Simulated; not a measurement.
# Cu(111) / 1 layer Ru(0001) / Cu(111): resistance against film thickness, part 2 of 3

Wanted: interface resistance and thickness dependence for Cu(111) / 1 layer Ru(0001) / Cu(111).

unnamed code; plane-wave DFT, PBE, PAW files; ballistic transport by layer matching (Landauer), zero bias; PAW set soft_1 (the session's first sound run).

So far. Step 2 (With 1 layer): The lead's potential steps by 7.5 meV from period to period, small in itself. The program estimates the junction's conductance to 3.3 % from the k-mesh, 1 % from the leads' distance from neutral and 1.7 % from their steps.

### Step 3. With 3 layers, film layers 3

The stack now holds 3 film layers; the k-mesh follows the cell, and the energies span -0.27 to 0.27 eV.

System of this step: Cu(111) / 3 layers Ru(0001) / Cu(111). The cell holds 11 atoms: 8 Cu and 3 Ru. Cell: a = 2.556 Å, b = 2.556 Å, c = 23.894 Å, α = 90.0°, β = 90.0°, γ = 120.0°. It derives from Cu and Ru. Regions: lead, 8 atoms (8 Cu); films, 3 atoms (3 Ru). The structure is stacked along c, and the current runs across the ab planes.

File input.yaml:

```yaml
crystal:
  lattice:
    - [2.5561627297, 0.0, 0.0]
    - [-1.2780813649, 2.2137018601, 0.0]
    - [0.0, 0.0, 23.8936303404]
  atoms:
    - { symbol: Cu, position: [0.0, 0.0, 0.0436747807] }
    - { symbol: Cu, position: [0.3333333333, 0.6666666667, 0.131024342] }
    - { symbol: Cu, position: [0.6666666667, 0.3333333333, 0.2183739034] }
    - { symbol: Cu, position: [0.0, 0.0, 0.3057234647] }
    - { symbol: Ru, position: [0.3333333333, 0.6666666667, 0.3995988302] }
    - { symbol: Ru, position: [0.6666666667, 0.3333333333, 0.5] }
    - { symbol: Ru, position: [0.3333333333, 0.6666666667, 0.6004011698] }
    - { symbol: Cu, position: [0.6666666667, 0.3333333333, 0.6942765353] }
    - { symbol: Cu, position: [0.0, 0.0, 0.7816260966] }
    - { symbol: Cu, position: [0.3333333333, 0.6666666667, 0.868975658] }
    - { symbol: Cu, position: [0.6666666667, 0.3333333333, 0.9563252193] }
kpoints:
  mp_grid: { grid: [17, 17, 2] }
hamiltonian:
  xc: pbe
  pseudopotentials: { kind: paw, paw: { folder: soft_1 } }
scf:
  occupations: { method: fermi_dirac, width: 0.1 }
output:
  transmission:
    leads: [[0, 1]]
    kmesh: [32, 32]
    e_range: [-0.27, 0.27]
    de: 0.036
  write_potential: true
  write_density: true
  volumetric_format: npy
```

Run with:

```console
$ dft run input.yaml --threads 4 --pin off --max-ram 8192MiB --backend cpu --events-out ev --progress --plain --runs-dir out
```

Numbers of over 12 decimals in the logs are rounded to 6 here.

What it wrote:

```text
[...]
Crystal: 11 atoms, lattice volume = 135.204 Å³
Basis set: ecut = 420 eV, 2689 PW (Γ)
Bands: 120, of which v1, the nominal top of the filled ones, is band 100 counted from 1 (99 counted from 0)
Symmetry: 6 space group operations
[...]
k-points: 66 of 578 (time reversal used)
[...]
--- Transmission ---
  basis      : 55 plane waves across, 40 finite elements along
  points     : 102, standing for a mesh of 32 x 32
[...]
filled         : 19.5 meV over the level at which it is neutral
    channels       : 7.880859e-1 a spin
[...]
slowest decay  : 0.0531 /Å at (0.0938, 0.0000)
  junction   : crystal 0 to crystal 0, 0.70 to 22.50 Å
    transmission   : 5.661876e-1 a spin
[...]
resistance     : 3.6938e-4 Ω µm² beyond half of each lead's own
[key lines of the parts left out:]
SCF converged after 15 iterations
Free energy (F): -70636.265335 eV
Fermi energy:    18.457621 eV
```

Run time: 97 s. Hardware: 4 threads of Intel Xeon Platinum 8259CL at 2.50GHz (Skylake/Cascade Lake), shared host; peak memory 1.2 GiB; 6 min of CPU time.

This step gave:

```
free energy                                                                : -70636.2653 eV
energy at zero smearing                                                    : -70636.1570 eV
Fermi energy                                                               : 18.46 eV
step of the lead's potential                                               : 6.3 meV
lead conductance per cell                                                  : 0.7896 G₀
conductance of the junction                                                : 7.73e14 S/m²
junction conductance per cell                                              : 0.5642 G₀
estimated errors of the junction's conductance                             : 0.2, 0, 3.6, 3.1, 0.4 % (energy step, band edges, k-mesh, leads' steps, distance from neutral)
area resistance that the stack adds (contact term taken off, spin by spin) : 0.3694 fΩ m²
```

Per spin. The transmission, zone mean by energy, zero at the Fermi level:

| energy (eV) | transmission, zone mean |
| --- | --- |
| -0.270 | 0.523 |
| -0.234 | 0.518 |
| -0.198 | 0.506 |
| -0.162 | 0.519 |
| -0.126 | 0.513 |
| -0.090 | 0.530 |
| -0.054 | 0.560 |
| -0.018 | 0.572 |
| 0.018 | 0.566 |
| 0.054 | 0.567 |
| 0.090 | 0.548 |
| 0.126 | 0.555 |
| 0.162 | 0.534 |
| 0.198 | 0.543 |
| 0.234 | 0.551 |
| 0.270 | 0.542 |

The conductance of the junction is 7.7e14 S/m², 2.7 % under the 7.9e14 S/m² of the last finished run, within the error estimates, leads' steps apart, of 3.3 and 3.6 %.

### Step 4. With 5 layers, k-mesh 17×17×1, film layers 5

The stack now holds 5 film layers; the k-mesh follows the cell, and the energies span -0.27 to 0.27 eV.

System of this step: Cu(111) / 5 layers Ru(0001) / Cu(111). The cell holds 13 atoms: 8 Cu and 5 Ru. Cell: a = 2.556 Å, b = 2.556 Å, c = 28.692 Å, α = 90.0°, β = 90.0°, γ = 120.0°. It derives from Cu and Ru. Regions: lead, 8 atoms (8 Cu); films, 5 atoms (5 Ru). The structure is stacked along c, and the current runs across the ab planes.

input.yaml, the sections that differ from step 3:

```yaml
crystal:
  lattice:
    - [2.5561627297, 0.0, 0.0]
    - [-1.2780813649, 2.2137018601, 0.0]
    - [0.0, 0.0, 28.6915272122]
  atoms:
    - { symbol: Cu, position: [0.0, 0.0, 0.0363713321] }
    - { symbol: Cu, position: [0.3333333333, 0.6666666667, 0.1091139963] }
    - { symbol: Cu, position: [0.6666666667, 0.3333333333, 0.1818566605] }
    - { symbol: Cu, position: [0.0, 0.0, 0.2545993247] }
    - { symbol: Ru, position: [0.3333333333, 0.6666666667, 0.3327765254] }
    - { symbol: Ru, position: [0.6666666667, 0.3333333333, 0.4163882627] }
    - { symbol: Ru, position: [0.3333333333, 0.6666666667, 0.5] }
    - { symbol: Ru, position: [0.6666666667, 0.3333333333, 0.5836117373] }
    - { symbol: Ru, position: [0.3333333333, 0.6666666667, 0.6672234746] }
    - { symbol: Cu, position: [0.6666666667, 0.3333333333, 0.7454006753] }
    - { symbol: Cu, position: [0.0, 0.0, 0.8181433395] }
    - { symbol: Cu, position: [0.3333333333, 0.6666666667, 0.8908860037] }
    - { symbol: Cu, position: [0.6666666667, 0.3333333333, 0.9636286679] }
kpoints:
  mp_grid: { grid: [17, 17, 1] }
# hamiltonian, scf, output: as in step 3
```

What it wrote:

```text
[...]
Crystal: 13 atoms, lattice volume = 162.353 Å³
Basis set: ecut = 420 eV, 3245 PW (Γ)
Bands: 140, of which v1, the nominal top of the filled ones, is band 116 counted from 1 (115 counted from 0)
Symmetry: 6 space group operations
[...]
k-points: 33 of 289 (time reversal used)
[...]
--- Transmission ---
  basis      : 55 plane waves across, 50 finite elements along
  points     : 102, standing for a mesh of 32 x 32
[...]
filled         : 21.2 meV over the level at which it is neutral
    channels       : 7.880859e-1 a spin
[...]
slowest decay  : 0.0539 /Å at (0.0938, 0.0000)
  junction   : crystal 0 to crystal 0, 0.70 to 27.30 Å
    transmission   : 4.477587e-1 a spin
[...]
resistance     : 6.1696e-4 Ω µm² beyond half of each lead's own
[key lines of the parts left out:]
SCF converged after 16 iterations
Free energy (F): -82392.978701 eV
Fermi energy:    19.285715 eV
```

Wall time 91 s (4 threads); peak memory 1.1 GiB; 5.6 min of CPU time.

This step gave:

```yaml
free_energy: -82392.9787 eV
energy_at_zero_smearing: -82392.8331 eV
fermi_energy: 19.29 eV
lead_conductance_per_cell: 0.7897 G₀
conductance_of_the_junction: 6.49e14 S/m²
junction_conductance_per_cell: 0.4737 G₀
estimated_errors_of_the_junction_s_conductance: 0.4, 0, 5.6, 5.9, 1.7 % (energy step, band edges, k-mesh, leads' steps, distance from neutral)
area_resistance_that_the_stack_adds_contact_term_taken_off_spin_by_spin: 0.6170 fΩ m²
```

Per spin. The transmission, zone mean by energy, zero at the Fermi level:

| energy (eV) | transmission, zone mean |
| --- | --- |
| -0.270 | 0.454 |
| -0.234 | 0.450 |
| -0.198 | 0.441 |
| -0.162 | 0.483 |
| -0.126 | 0.487 |
| -0.090 | 0.506 |
| -0.054 | 0.502 |
| -0.018 | 0.487 |
| 0.018 | 0.448 |
| 0.054 | 0.460 |
| 0.090 | 0.473 |
| 0.126 | 0.493 |
| 0.162 | 0.521 |
| 0.198 | 0.538 |
| 0.234 | 0.549 |
| 0.270 | 0.543 |

The conductance of the junction is 6.5e14 S/m², 16 % under the 7.7e14 S/m² of the last finished run.

### Step 5. With 7 layers, k-mesh 17×17×1, film layers 7

The stack now holds 7 film layers; the k-mesh follows the cell, and the energies span -0.27 to 0.27 eV.

System of this step: Cu(111) / 7 layers Ru(0001) / Cu(111). The cell holds 15 atoms: 8 Cu and 7 Ru. Cell: a = 2.556 Å, b = 2.556 Å, c = 33.489 Å, α = 90.0°, β = 90.0°, γ = 120.0°. It derives from Cu and Ru. Regions: lead, 8 atoms (8 Cu); films, 7 atoms (7 Ru). The structure is stacked along c, and the current runs across the ab planes.

input.yaml, the sections that differ from step 4:

```yaml
crystal:
  lattice:
    - [2.5561627297, 0.0, 0.0]
    - [-1.2780813649, 2.2137018601, 0.0]
    - [0.0, 0.0, 33.4894240839]
  atoms:
    - { symbol: Cu, position: [0.0, 0.0, 0.0311605557] }
    - { symbol: Cu, position: [0.3333333333, 0.6666666667, 0.0934816671] }
    - { symbol: Cu, position: [0.6666666667, 0.3333333333, 0.1558027785] }
    - { symbol: Cu, position: [0.0, 0.0, 0.2181238899] }
    - { symbol: Ru, position: [0.3333333333, 0.6666666667, 0.2851009534] }
    - { symbol: Ru, position: [0.6666666667, 0.3333333333, 0.3567339689] }
    - { symbol: Ru, position: [0.3333333333, 0.6666666667, 0.4283669845] }
    - { symbol: Ru, position: [0.6666666667, 0.3333333333, 0.5] }
    - { symbol: Ru, position: [0.3333333333, 0.6666666667, 0.5716330155] }
    - { symbol: Ru, position: [0.6666666667, 0.3333333333, 0.6432660311] }
    - { symbol: Ru, position: [0.3333333333, 0.6666666667, 0.7148990466] }
    - { symbol: Cu, position: [0.6666666667, 0.3333333333, 0.7818761101] }
    - { symbol: Cu, position: [0.0, 0.0, 0.8441972215] }
    - { symbol: Cu, position: [0.3333333333, 0.6666666667, 0.9065183329] }
    - { symbol: Cu, position: [0.6666666667, 0.3333333333, 0.9688394443] }
# kpoints, hamiltonian, scf, output: as in step 4
```

What it wrote:

```text
[...]
Crystal: 15 atoms, lattice volume = 189.503 Å³
Basis set: ecut = 420 eV, 3789 PW (Γ)
Bands: 159, of which v1, the nominal top of the filled ones, is band 132 counted from 1 (131 counted from 0)
Symmetry: 6 space group operations
[...]
k-points: 33 of 289 (time reversal used)
[...]
--- Transmission ---
  basis      : 55 plane waves across, 61 finite elements along
  points     : 102, standing for a mesh of 32 x 32
[...]
filled         : 22.5 meV over the level at which it is neutral
    channels       : 7.880859e-1 a spin
[...]
slowest decay  : 0.0543 /Å at (0.0938, 0.0000)
  junction   : crystal 0 to crystal 0, 0.70 to 32.10 Å
    transmission   : 4.828565e-1 a spin
[...]
resistance     : 6.0688e-4 Ω µm² beyond half of each lead's own
[key lines of the parts left out:]
SCF converged after 17 iterations
Free energy (F): -94149.703187 eV
Fermi energy:    19.871497 eV
```

The job ended after 2 min (4 threads; peak memory 1.4 GiB).

This step gave:

| Item | Value |
| --- | --- |
| free energy | -94149.7032 eV |
| energy at zero smearing | -94149.5269 eV |
| Fermi energy | 19.87 eV |
| step of the lead's potential | 6.4 meV |
| lead conductance per cell | 0.7898 G₀ |
| conductance of the junction | 6.53e14 S/m² |
| junction conductance per cell | 0.4768 G₀ |
| estimated errors of the junction's conductance | 0.1, 0, 5, 5.5, 0.9 % (energy step, band edges, k-mesh, leads' steps, distance from neutral) |
| area resistance that the stack adds (contact term taken off, spin by spin) | 0.6069 fΩ m² |

Per spin. Table of transmission, zone mean by energy, zero at the Fermi level:

| energy (eV) | transmission, zone mean |
| --- | --- |
| -0.270 | 0.389 |
| -0.234 | 0.397 |
| -0.198 | 0.412 |
| -0.162 | 0.409 |
| -0.126 | 0.437 |
| -0.090 | 0.464 |
| -0.054 | 0.470 |
| -0.018 | 0.472 |
| 0.018 | 0.483 |
| 0.054 | 0.481 |
| 0.090 | 0.492 |
| 0.126 | 0.488 |
| 0.162 | 0.514 |
| 0.198 | 0.553 |
| 0.234 | 0.568 |
| 0.270 | 0.593 |

The conductance of the junction is 6.5e14 S/m², 0.67 % over the 6.5e14 S/m² of the last finished run, within the error estimates, leads' steps apart, of 5.6 and 5 %.

(Part 2 of 3 ends here.)

[Logs are printed without paths, hosts, clocks, repeated set-up lines and the standing remarks that a program may print on its own settings, such as how far it seeks lower states.]

[Hosts, paths, dates, database ids (printed as entryN), source tags and the programs' standing remarks are cut or masked in the printed files.]
